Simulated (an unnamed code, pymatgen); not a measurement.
# What cell gives these lines?

Radiation: neutrons of λ = 1.909 Å. One phase. It contains Ba and Nb. Its calculated density is 6.44 g/cm³.

Calculated pattern (pymatgen): kinematic powder neutron diffraction, constant wavelength, bound coherent scattering lengths of natural elements, Lorentz factor 1/(sin² θ cos θ), nuclear scattering alone, no thermal factor. Listed are lines of intensity 1 or more between 5° and 85°.

```csv
2θ (°),I
18.294,43.1
22.323,6.0
26.742,5.5
32.503,1.2
34.515,30.9
37.076,52.1
37.550,78.6
37.631,28.6
45.555,25.9
49.924,98.7
51.487,41.0
55.099,11.3
56.787,2.2
56.967,15.2
57.131,28.2
63.470,22.1
64.748,2.2
65.132,40.9
67.139,7.2
69.824,1.2
70.089,100.0
71.004,12.8
71.160,26.0
71.424,13.9
72.789,2.8
72.881,20.4
73.349,14.3
78.969,6.3
80.339,19.2
```

Q: What are the crystal system, the lattice parameters and the possible space groups?

The lines index on orthorhombic axes, where 1/d² = h²/a² + k²/b² + l²/c². Least squares over the listed lines gives 1/a² = 0.051767, 1/b² = 0.034195 and 1/c² = 0.006934 Å⁻².

```
2θ (°)  1/d² obs  hkl  1/d² calc
18.294   0.02774  002    0.02774
22.323   0.04113  011    0.04113
26.742   0.05870  101    0.05870
32.503   0.08596  110    0.08596
34.515   0.09660  013    0.09660
37.076   0.11095  004    0.11095
37.550   0.11370  112    0.11370
37.631   0.11417  103    0.11418
45.555   0.16452  022    0.16452
49.924   0.19548  121    0.19548
51.487   0.20707  200    0.20707
55.099   0.23480  202    0.23480
56.787   0.24820  211    0.24820
56.967   0.24964  006    0.24964
```

(The table shows the first 14 lines; the rest index alike.) Cell: a = 4.3952 Å, b = 5.4078 Å, c = 12.0087 Å; volume 285.4 Å³. The axes may be named in another order, which changes the symbols below.

All indices obey h+k+l=2n, so the lattice is body-centred (I). The space group sets no further condition on zones or rows. Absences alone leave I222, I2_12_12_1, I2mm, Im2m, Imm2 and Immm; intensities must choose among them.

The cell's mass is ρV/1.6605 = 1107 u, which 2 × Ba2Nb3 (553.37 u each) matches.

The pattern was computed from this structure, Ba2Nb3, Immm (no. 71):

| site | atom | x | y | z |
| --- | --- | --- | --- | --- |
| 4j | Ba | 0 | 1/2 | 0.7905 |
| 4h | Nb | 1/2 | 0.2562 | 0 |
| 2a | Nb | 0 | 0 | 0 |

The structure is made up (other elements in a known structure type) and was relaxed with DFT (PBEsol) in that symmetry; it need not be stable.

What the underlying runs cost (Ba2Nb3), all on 4 threads of Arm Neoverse V2, shared host:

| program | run | level | atoms | k-mesh | cutoff | wall time |
| --- | --- | --- | --- | --- | --- | --- |
| pymatgen | neutron powder pattern | – | – | – | – | 1.1 s |
| unnamed code | cell relaxation | PBEsol | 5 | 7×7×7 | 420 eV | 53 s |

[Logs are printed without paths, hosts, clocks, repeated set-up lines and the standing remarks that a program may print on its own settings, such as how far it seeks lower states.]

[A formula made up here can match a known compound.]
